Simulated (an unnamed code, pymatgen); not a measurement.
## Diffraction from B₂MoRu₂N₂ with Mo on site 2 exchanged with Ru on site 1

Space group Immm (no. 71), a = 2.5798 Å, b = 3.6860 Å, c = 14.0585 Å.

```csv
site,atom,x,y,z
4i,Ru,0,0,0.8002
2b,Mo,1/2,0,0
4j,N,1/2,0,0.5893
4i,B,0,0,0.6452
```

A made-up structure: cell and coordinates come from a PBEsol relaxation of a made-up starting structure.

Calculated pattern (pymatgen): kinematic powder X-ray diffraction, neutral independent atoms without anomalous dispersion, Lorentz-polarisation factor of an unpolarised beam without monochromator, isotropic B of 0.49 Å² (Ru), 0.7 Å² (Mo), 0.99 Å² (N) and 1.18 Å² (B).

Radiation: Co Kα1 X-rays, λ = 1.78896 Å; lines of intensity 0.1 or more. Sites are counted in the order of the table. The series: Mo on site 2 exchanged with Ru on site 1. At x = 0.4 the mixed sites hold 0.8 Ru, 0.2 Mo (multiplicity 4); 0.6 Mo, 0.4 Ru (multiplicity 2), and the other members scale with x.

The cell is held, so positions stay and only intensities move (strongest line of each pattern = 100).

```
2θ (°)     hkl  x = 0   0.02    0.1    0.4
 14.62     002   32.6   32.4   31.5   28.4
 29.06     011   55.0   55.0   55.2   56.1
 29.49     004   26.8   26.8   26.9   27.3
 35.97     013    5.2    5.2    5.0    4.4
 41.28     101    0.6    0.6    0.6    0.7
 44.88     006   11.3   11.4   11.4   11.6
 46.63     103   59.9   59.9   59.9   59.9
 47.17     015   97.5   97.5   97.4   97.1
 50.08     110    7.5    7.5    7.3    6.7
 52.45     112  100.0  100.0  100.0  100.0
 56.14     105    4.4    4.4    4.2    3.8
 58.07     020   27.2   27.2   27.2   27.1
 59.19     114    0.8    0.8    0.9    1.1
 60.23     022    1.8    1.8    1.7    1.5
 60.95     017    1.9    1.9    1.8    1.6
 61.20     008    1.0    1.0    1.0    0.9
 66.46     024    5.6    5.6    5.7    5.8
 68.72     107   23.4   23.4   23.4   23.4
 73.72     121    0.2    0.2    0.2    0.3
 76.27     026    4.7    4.7    4.7    4.8
 76.91     019    4.8    4.8    4.9    5.0
 77.55     123   25.5   25.5   25.5   25.5
 79.03  0 0 10    8.7    8.7    8.7    8.7
 82.90     118   21.2   21.2   21.2   21.3
 84.05     109   <0.1   <0.1   <0.1    0.1
 85.06     125    2.9    2.9    2.8    2.5
 87.81     200    8.0    8.0    8.0    8.0
 89.39     028    0.7    0.7    0.7    0.6
 89.66     202    0.6    0.6    0.6    0.5
```

Among lines that reach an intensity of 2 and stay in both lists, at x = 0.4 013 falls most (5.2 to 4.4). Each list is scaled to its own strongest line, so a change of that line moves all others; ratios of lines are what counts.

The contrast between Mo and Ru is 2 electrons for X-rays and 0.32 fm for neutrons (6.715 and 7.03 fm).

The same ends with neutrons of λ = 2.0775 Å (absorption by B left out) (isotropic B of 1.39 Å² (Ru), 1.4 Å² (Mo), 2.07 Å² (N) and 2.3 Å² (B)), 2θ from 5° to 90°, the lines of either list (24 at most); a dash means under 0.1:

```csv
2θ (°),hkl,x = 0,0.4
17.00,002,0.2,0.3
33.88,011,19.8,19.5
34.38,004,7.4,7.3
42.02,013,5.1,5.4
48.33,101,3.9,3.7
54.73,103,7.7,7.8
55.38,015,100.0,100.0
61.76,112,85.2,85.4
66.25,105,3.0,3.2
68.61,020,51.8,51.8
72.17,017,0.1,0.1
72.47,008,0.2,0.2
79.05,024,2.5,2.5
81.91,107,53.1,53.1
82.89,116,29.9,29.4
88.31,121,2.5,2.4
```

Wall times in the study that this comes from, which may hold more runs than are used here (B2MoRu2N2), all on 4 threads of Arm Neoverse V1, shared host:

| program | run | level | atoms | k-mesh | cutoff | runs | wall time |
| --- | --- | --- | --- | --- | --- | --- | --- |
| pymatgen | X-ray powder pattern | – | – | – | – | 5 | 1.3 to 1.4 s each |
| pymatgen | neutron powder pattern | – | – | – | – | 2 | 1.2 to 1.3 s each |
| unnamed code | cell relaxation | PBEsol | 7 | 12×12×12 | 420 eV | 1 | 2.2 min |

[Logs are printed without paths, hosts, clocks, repeated set-up lines and the standing remarks that a program may print on its own settings, such as how far it seeks lower states.]

[A formula made up here can match a known compound.]
